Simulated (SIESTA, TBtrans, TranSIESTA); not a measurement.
# 5 layers of Rh in Cu(100), on the host's in-plane sites (relaxed at zero bias, lead layers held): electron transport

Which level of theory is enough for the transmission of 5 layers of Rh in Cu(100), on the host's in-plane sites (relaxed at zero bias, lead layers held)? The current runs along the third cell vector; the first and last atoms are layers of the leads.

Program: SIESTA 5.4.2, TranSIESTA 5.4.2 and TBtrans 5.4.2. Level of theory: PBE, numerical atomic orbitals (DZP), PseudoDojo norm-conserving files converted to PSML; other levels are named step by step, in the first sound run; inputs show where later runs differ. Results are calculated unless marked as measured.

In doubt: a PseudoDojo file used here is known to give poor structures and forces, which bears on pressures, cells, forces and phonons.

## 1. The structure

The cell holds 18 atoms: 13 Cu and 5 Rh. Cell: a = 2.574 Å, b = 2.574 Å, c = 34.261 Å, α = 90.0°, β = 90.0°, γ = 90.0°. Regions: left electrode layer, 4 atoms (4 Cu); scattering region, 10 atoms (5 Cu and 5 Rh); right electrode layer, 4 atoms (4 Cu). The structure's axis is c.

## 2. Relaxing the channel

The cell was put together by a script, and a conductance hangs on how the channel binds, so the channel relaxes first, in a cell of fixed length. The input lists the atoms that are held; the electrode layers are among them, since they must match the electrode run.

Input file RELAX.fdf:

```
SystemLabel RELAX
NumberOfAtoms 18
NumberOfSpecies 2
%block ChemicalSpeciesLabel
  1 29 Cu
  2 45 Rh
%endblock ChemicalSpeciesLabel
LatticeConstant 1.0 Ang
%block LatticeVectors
  2.573869 0.000000 0.000000
  0.000000 2.573869 0.000000
  0.000000 0.000000 34.260676
%endblock LatticeVectors
AtomicCoordinatesFormat Ang
%block AtomicCoordinatesAndAtomicSpecies
  0.000000 0.000000 0.910000 1
  1.286934 1.286934 2.730000 1
  0.000000 0.000000 4.550000 1
  1.286934 1.286934 6.370000 1
  0.000000 0.000000 8.190000 1
  1.286934 1.286934 10.010000 1
  0.000000 0.000000 11.980068 2
  1.286934 1.286934 14.100203 2
  0.000000 0.000000 16.220338 2
  1.286934 1.286934 18.340473 2
  0.000000 0.000000 20.460608 2
  1.286934 1.286934 22.430676 1
  0.000000 0.000000 24.250676 1
  1.286934 1.286934 26.070676 1
  0.000000 0.000000 27.890676 1
  1.286934 1.286934 29.710676 1
  0.000000 0.000000 31.530676 1
  1.286934 1.286934 33.350676 1
%endblock AtomicCoordinatesAndAtomicSpecies
XC.Functional GGA
XC.Authors PBE
PAO.BasisSize DZP
PAO.EnergyShift 0.01 Ry
PAO.SplitNorm 0.15
Mesh.Cutoff 250 Ry
ElectronicTemperature 800 K
Spin non-polarized
MaxSCFIterations 70
SCF.MustConverge true
SCF.DM.Tolerance 0.001
SCF.H.Tolerance 0.01 eV
SCF.Mixer.Method Pulay
SCF.Mixer.Weight 0.05
SCF.Mixer.History 10
WriteMullikenPop 1
%block kgrid.MonkhorstPack
  6 0 0 0.0
  0 6 0 0.0
  0 0 2 0.0
%endblock kgrid.MonkhorstPack
Diag.ParallelOverK true
MD.TypeOfRun Broyden
MD.Steps 16
MD.MaxForceTol 0.08 eV/Ang
MD.MaxDispl 0.15 Ang
Geometry.Must.Converge false
WriteForces true
WriteMDXmol true
%block Geometry.Constraints
  atom [1 -- 4]
  atom [15 -- 18]
%endblock Geometry.Constraints
```

Started as:

```sh
$ OMP_NUM_THREADS=1 mpirun -n 4 siesta RELAX.fdf > relax.out
```

The program printed:

```text
[set-up: chosen lines alone; mixer, timer, moment and ruler lines and repeats of a warning are left out throughout]
                           *  WELCOME TO SIESTA  *
reinit: Reading from file RELAX.fdf
reinit: System Label: RELAX
Semicore shell(s) with  8 electrons included in the valence for Cu
Semicore shell(s) with  8 electrons included in the valence for Rh
%block PAO.Basis                 # Define Basis set
# WARNING: This information might be incomplete!
Cu                    5                    # Species label, number of l-shells
 n=3   0   1                         # n, l, Nzeta
   2.152
   1.000
 n=4   0   2                         # n, l, Nzeta
   6.292      4.520
   1.000      1.000
 n=3   1   1                         # n, l, Nzeta
   2.384
   1.000
 n=4   1   1                         # n, l, Nzeta
   6.292
   1.000
 n=3   2   2                         # n, l, Nzeta
   4.057      2.474
   1.000      1.000
Rh                    5                    # Species label, number of l-shells
 n=4   0   1                         # n, l, Nzeta
   2.635
   1.000
 n=5   0   2                         # n, l, Nzeta
   7.297      5.403
   1.000      1.000
 n=4   1   1                         # n, l, Nzeta
   2.985
   1.000
 n=5   1   1                         # n, l, Nzeta
   7.297
   1.000
 n=4   2   2                         # n, l, Nzeta
   4.772      3.173
   1.000      1.000
%endblock PAO.Basis
siesta: System type = bulk
initatomlists: Number of atoms, orbitals, and projectors:     18   342   324
redata: Spin configuration                          = none
redata: Mesh Cutoff                                 =   250.0000 Ry
redata: Max. number of SCF Iter                     =       70
Total number of electrons:   332.000000
siesta: k-grid: Number of k-points = 46
  [ 1 -- 4 ]
  [ 15 -- 18 ]
                        Begin Broyden opt. move =      0
Attempting to read DM from file... Failed...
InitMesh: MESH = 30 x 30 x 360 = 324000
InitMesh: Mesh cutoff (required, used) =   250.000   305.151 Ry
[...]
iscf     Eharris(eV)        E_KS(eV)     FreeEng(eV)     dDmax    Ef(eV) dHmax(eV)
   scf:    1   -62999.823774   -76366.672350   -76367.256766  2.167796  3.177178827.974782
   scf:    2   642499.629699   135873.887175   135873.834018 70.389902  3.735711**********
   scf:    3  -134399.423085   -68473.006124   -68473.153139 70.794503  3.347992**********
   scf:    4   -86960.027498   -81107.913256   -81108.144492  1.772716  1.867693440.555807
   scf:    5   -80304.078206   -82558.780219   -82559.067699  0.621783  1.012299189.786956
   scf:    6   -79746.448346   -82227.451570   -82227.618543  0.750666  0.053117304.087763
   scf:    7   -82428.352385   -82337.486222   -82337.660022  0.099677 -0.083115283.159298
   scf:    8   -81948.076697   -82851.821730   -82852.052833  0.457438 -0.885124129.848588
   scf:    9   -79513.791203   -82084.382974   -82084.540080  0.698734 -0.681464343.352327
   scf:   10   -82502.534744   -82302.755840   -82302.930635  0.101305 -0.899692297.963584
   scf:   11   -83166.591054   -82814.135105   -82814.347246  0.226860 -1.205070155.196651
   scf:   12   -83026.706150   -82935.178625   -82935.407883  0.066673 -1.401828 96.798109
[... 215 or more further cycles, with the geometry moves between them ...]
   scf:    6   -83056.247818   -82982.971376   -82983.184287  0.125371 -1.599556 55.920542
   scf:    7   -83017.759175   -83008.993070   -83009.211496  0.062068 -1.653881 10.939349
   scf:    8   -82996.128726   -83003.733474   -83003.951132  0.024714 -1.635364 27.344748
   scf:    9   -83005.483748   -83009.684688   -83009.906527  0.044363 -1.671782  6.917645
   scf:   10   -83008.193903   -83009.763743   -83009.984443  0.016608 -1.657441  6.812228
   scf:   11   -83010.218726   -83010.148723   -83010.369160  0.009294 -1.664030  0.914226
   scf:   12   -83010.064798   -83010.116153   -83010.336695  0.002106 -1.662237  2.139732
   scf:   13   -83010.146760   -83010.154739   -83010.375637  0.002792 -1.664073  0.331315
   scf:   14   -83010.155725   -83010.156020   -83010.376744  0.000427 -1.663760  0.095092
   scf:   15   -83010.156005   -83010.156087   -83010.376863  0.000380 -1.663637  0.040370
   scf:   16   -83010.156016   -83010.156062   -83010.376869  0.000298 -1.663495  0.058294
   scf:   17   -83010.156113   -83010.156107   -83010.376906  0.000127 -1.663445  0.007862
SCF Convergence by DM+H criterion
max |DM_out - DM_in|         :     0.0001274301
max |H_out - H_in|      (eV) :     0.0078621057
SCF cycle converged after 17 iterations
[...]
siesta: E_KS(eV) =           -83010.1561
[...]
Max    0.045317    constrained
[...]
outcoor: Relaxed atomic coordinates (Ang):
[...]
siesta: Final energy (eV):
siesta:  Band Struct. =  -11706.380620
siesta:       Kinetic =   36029.106456
siesta:       Hartree =   31248.265164
siesta:         Edftu =       0.000000
siesta:       Eso     =       0.000000
siesta:    Ext. field =       0.000000
siesta:         Exch. =  -10250.534551
siesta:         Corr. =    -569.184992
siesta:     Bulk bias =       0.000000
siesta:   Exch.-corr. =  -10819.719543
siesta:  Ion-electron =  -99570.529169
siesta:       Ion-ion =  -39897.279015
siesta:       Ekinion =       0.000000
siesta: D3 dispersion =       0.000000
siesta:         Total =  -83010.156107
siesta:         Fermi =      -1.663445
siesta: Atomic forces (eV/Ang):
siesta:      1   -0.000001   -0.000001    0.008650
siesta:      2    0.000001    0.000001   -0.013735
siesta:      3   -0.000001   -0.000001   -0.029561
siesta:      4    0.000002    0.000002    0.228842
siesta:      5   -0.000002   -0.000002   -0.021466
siesta:      6   -0.000002   -0.000002    0.018807
siesta:      7   -0.000011   -0.000011    0.005932
siesta:      8   -0.000011   -0.000011    0.015129
siesta:      9   -0.000012   -0.000012    0.001433
siesta:     10    0.000040    0.000040   -0.007542
siesta:     11   -0.000098   -0.000099   -0.028415
siesta:     12    0.000017    0.000017   -0.040709
siesta:     13   -0.000001   -0.000001   -0.026780
siesta:     14    0.000001    0.000000   -0.045317
siesta:     15   -0.000001   -0.000000   -0.094949
siesta:     16    0.000001    0.000001    0.020331
siesta:     17   -0.000001   -0.000001   -0.003722
siesta:     18    0.000001    0.000001   -0.002062
siesta: ----------------------------------------
siesta:    Tot   -0.000079   -0.000077   -0.015133
[...]
WARNING: BASIS_ENTHALPY and BASIS_HARRIS_ENTHALPY files are deprecated. They will be removed in future releases.
[...]
Mulliken Atomic Populations:
Atom #   charge [q] valence [e]  Species
     1     0.000066   18.999934  Cu
     2    -0.000845   19.000845  Cu
     3    -0.015663   19.015663  Cu
     4     0.004786   18.995214  Cu
     5    -0.009565   19.009565  Cu
     6    -0.018108   19.018108  Cu
     7     0.017063   16.982937  Rh
     8     0.013684   16.986316  Rh
     9     0.017273   16.982727  Rh
    10     0.013751   16.986249  Rh
    11     0.016239   16.983761  Rh
    12    -0.011077   19.011077  Cu
    13    -0.024292   19.024292  Cu
    14     0.006674   18.993326  Cu
    15    -0.002881   19.002881  Cu
    16    -0.007200   19.007200  Cu
    17    -0.000018   19.000018  Cu
    18     0.000113   18.999887  Cu
--------------------
 Total    -0.000000
[...]
Job completed
Job completed
```

Run time: 12 min. Hardware: 4 MPI ranks of Arm Neoverse V1, shared host; peak memory 1 GiB.

Relaxation path:

```tsv
step	energy less that of the first step (eV)
1	0.0000
2	-0.0228
3	-0.0835
4	-0.1113
5	-0.1859
6	-0.1497
7	-0.2068
8	-0.2116
9	-0.2134
10	-0.2207
11	-0.2198
```

The atoms that moved most (Å):

```tsv
atom	dx	dy	dz	length
Rh7	0.000	0.000	0.215	0.215
Rh11	0.000	0.000	-0.213	0.213
Cu12	0.000	0.000	-0.193	0.193
Cu6	0.000	0.000	0.191	0.191
Cu13	0.000	0.000	-0.136	0.136
Cu5	0.000	0.000	0.121	0.121
Rh8	0.000	0.000	0.091	0.091
Rh10	0.000	0.000	-0.091	0.091
```

Final coordinates:

```xyz
18
Lattice="2.5739 0.0000 0.0000 0.0000 2.5739 0.0000 0.0000 0.0000 34.2607" Properties=species:S:1:pos:R:3 pbc="T T T"
Cu    0.0000    0.0000    0.9100
Cu    1.2869    1.2869    2.7300
Cu    0.0000    0.0000    4.5500
Cu    1.2869    1.2869    6.3700
Cu    0.0000    0.0000    8.3109
Cu    1.2869    1.2869   10.2009
Rh    0.0000    0.0000   12.1951
Rh    1.2869    1.2869   14.1914
Rh    0.0000    0.0000   16.2210
Rh    1.2869    1.2869   18.2494
Rh    0.0000    0.0000   20.2473
Cu    1.2869    1.2869   22.2381
Cu    0.0000    0.0000   24.1148
Cu    1.2869    1.2869   26.0131
Cu    0.0000    0.0000   27.8907
Cu    1.2869    1.2869   29.7107
Cu    0.0000    0.0000   31.5307
Cu    1.2869    1.2869   33.3507
```

This step gave:

* free energy: -83010.3769 eV
* Fermi energy: -1.663 eV
* orbitals: 342
* largest force component on a free atom: 0.04532 eV/Å
* geometry steps: 12

The path lists 11 of the run's 12 geometries; the energy of the last one is missing from the table. From the first geometry to the last the energy changes by -0.224 eV.

## 3. The electrode

This step: PBE, numerical atomic orbitals (DZP), PseudoDojo norm-conserving files converted to PSML; periodic bulk run (SIESTA 5.4.2).

System of this step: principal layer of the lead. It takes space group Fm-3m (No. 225, cubic). Conventional cell: a = 3.640 Å, b = 3.640 Å, c = 3.640 Å, α = 90.00°, β = 90.00°, γ = 90.00°. Nearest to Cu lie 12 Cu at 2.57 Å.

The half-infinite leads enter through self-energies, which come from the Hamiltonian of one bulk principal layer. This run also gives the lead's Fermi level, to which the junction is matched.

Input file ELEC.fdf:

```
SystemLabel ELEC
NumberOfAtoms 4
NumberOfSpecies 2
%block ChemicalSpeciesLabel
  1 29 Cu
  2 45 Rh
%endblock ChemicalSpeciesLabel
LatticeConstant 1.0 Ang
%block LatticeVectors
  2.573869 0.000000 0.000000
  0.000000 2.573869 0.000000
  0.000000 0.000000 7.280000
%endblock LatticeVectors
AtomicCoordinatesFormat Ang
%block AtomicCoordinatesAndAtomicSpecies
  0.000000 0.000000 0.910000 1
  1.286934 1.286934 2.730000 1
  0.000000 0.000000 4.550000 1
  1.286934 1.286934 6.370000 1
%endblock AtomicCoordinatesAndAtomicSpecies
XC.Functional GGA
XC.Authors PBE
PAO.BasisSize DZP
PAO.EnergyShift 0.01 Ry
PAO.SplitNorm 0.15
Mesh.Cutoff 300 Ry
ElectronicTemperature 300 K
Spin non-polarized
MaxSCFIterations 200
SCF.MustConverge true
SCF.DM.Tolerance 0.0001
SCF.H.Tolerance 0.001 eV
SCF.Mixer.Method Pulay
SCF.Mixer.Weight 0.05
SCF.Mixer.History 10
WriteMullikenPop 1
%block kgrid.MonkhorstPack
  10 0 0 0.0
  0 10 0 0.0
  0 0 14 0.0
%endblock kgrid.MonkhorstPack
Diag.ParallelOverK true
TS.HS.Save true
TS.DE.Save true
```

Started as:

```sh
$ OMP_NUM_THREADS=1 mpirun -n 4 siesta ELEC.fdf > dzp.lead.out
```

The program printed:

```text
[set-up: chosen lines alone; mixer, timer, moment and ruler lines and repeats of a warning are left out throughout]
                           *  WELCOME TO SIESTA  *
reinit: Reading from file ELEC.fdf
reinit: System Label: ELEC
Semicore shell(s) with  8 electrons included in the valence for Cu
Semicore shell(s) with  8 electrons included in the valence for Rh
%block PAO.Basis                 # Define Basis set
# WARNING: This information might be incomplete!
Cu                    5                    # Species label, number of l-shells
 n=3   0   1                         # n, l, Nzeta
   2.152
   1.000
 n=4   0   2                         # n, l, Nzeta
   6.292      4.520
   1.000      1.000
 n=3   1   1                         # n, l, Nzeta
   2.384
   1.000
 n=4   1   1                         # n, l, Nzeta
   6.292
   1.000
 n=3   2   2                         # n, l, Nzeta
   4.057      2.474
   1.000      1.000
Rh                    5                    # Species label, number of l-shells
 n=4   0   1                         # n, l, Nzeta
   2.635
   1.000
 n=5   0   2                         # n, l, Nzeta
   7.297      5.403
   1.000      1.000
 n=4   1   1                         # n, l, Nzeta
   2.985
   1.000
 n=5   1   1                         # n, l, Nzeta
   7.297
   1.000
 n=4   2   2                         # n, l, Nzeta
   4.772      3.173
   1.000      1.000
%endblock PAO.Basis
siesta: System type = bulk
initatomlists: Number of atoms, orbitals, and projectors:      4    76    72
redata: Spin configuration                          = none
redata: Mesh Cutoff                                 =   300.0000 Ry
redata: Max. number of SCF Iter                     =      200
Total number of electrons:    76.000000
siesta: k-grid: Number of k-points = 760
Attempting to read DM from file... Failed...
InitMesh: MESH = 30 x 30 x 80 = 72000
InitMesh: Mesh cutoff (required, used) =   300.000   333.748 Ry
[...]
iscf     Eharris(eV)        E_KS(eV)     FreeEng(eV)     dDmax    Ef(eV) dHmax(eV)
   scf:    1   -20458.985975   -20577.881684   -20577.889031  1.854233  3.746215 26.729476
   scf:    2   -20609.999254   -20594.457319   -20594.463731  0.359554  2.907721 22.420619
   scf:    3   -20644.184791   -20633.299508   -20633.303288  1.246289 -0.864593  0.222899
   scf:    4   -20633.321980   -20633.315168   -20633.318667  0.021478 -0.843654  0.258541
   scf:    5   -20633.312623   -20633.315397   -20633.318453  0.063152 -1.021908  0.202466
   scf:    6   -20633.315835   -20633.317989   -20633.321315  0.023539 -1.014779  0.039898
   scf:    7   -20633.319214   -20633.318678   -20633.321918  0.012636 -1.051118  0.033907
   scf:    8   -20633.318837   -20633.318789   -20633.322004  0.001170 -1.045902  0.001634
mix: Pulay -- inversion failed, > SVD [rank/size] 4 / 7
   scf:    9   -20633.318787   -20633.318788   -20633.322004  0.000047 -1.046110  0.000215
SCF Convergence by DM+H criterion
max |DM_out - DM_in|         :     0.0000472974
max |H_out - H_in|      (eV) :     0.0002151431
SCF cycle converged after 9 iterations
[...]
siesta: E_KS(eV) =           -20633.3188
[...]
Max    0.000013    constrained
[...]
siesta: Final energy (eV):
siesta:  Band Struct. =   -2792.909700
siesta:       Kinetic =    9460.147898
siesta:       Hartree =    6201.588269
siesta:         Edftu =       0.000000
siesta:       Eso     =       0.000000
siesta:    Ext. field =       0.000000
siesta:         Exch. =   -2409.181271
siesta:         Corr. =    -127.742718
siesta:     Bulk bias =       0.000000
siesta:   Exch.-corr. =   -2536.923989
siesta:  Ion-electron =  -22032.930295
siesta:       Ion-ion =  -11725.200672
siesta:       Ekinion =       0.000000
siesta: D3 dispersion =       0.000000
siesta:         Total =  -20633.318788
siesta:         Fermi =      -1.046110
[...]
WARNING: BASIS_ENTHALPY and BASIS_HARRIS_ENTHALPY files are deprecated. They will be removed in future releases.
[...]
Mulliken Atomic Populations:
Atom #   charge [q] valence [e]  Species
     1    -0.000001   19.000001  Cu
     2     0.000001   18.999999  Cu
     3    -0.000001   19.000001  Cu
     4     0.000001   18.999999  Cu
--------------------
 Total     0.000000
[...]
Job completed
Job completed
```

Wall time 13 s (4 MPI ranks); peak memory 0.68 GiB.

This step gave:

```
free energy                                    : -20633.3220 eV
Fermi energy                                   : -1.046 eV
orbitals                                       : 76
largest coupling past the next principal layer : 0 eV
```

SIESTA lists orbital radii in bohr. The longest on the lead's atoms, 6.29 bohr, is 3.33 Å, so two such orbitals overlap up to 6.66 Å; the nearest atoms of layers two apart are 9.28 Å apart. The projectors of the pseudopotentials let the Hamiltonian reach a little farther than the overlap.

A principal layer may touch only the next one. The stored Hamiltonian has no element past the next layer.

(Part 1 of 3 ends here.)

[Logs are printed without paths, hosts, clocks, repeated set-up lines and the standing remarks that a program may print on its own settings, such as how far it seeks lower states.]

[Hosts, paths, dates, database ids (printed as entryN), source tags and the programs' standing remarks are cut or masked in the printed files.]

[The hand estimate by Mott's formula is printed only where it lies within 25 % of the full integral.]
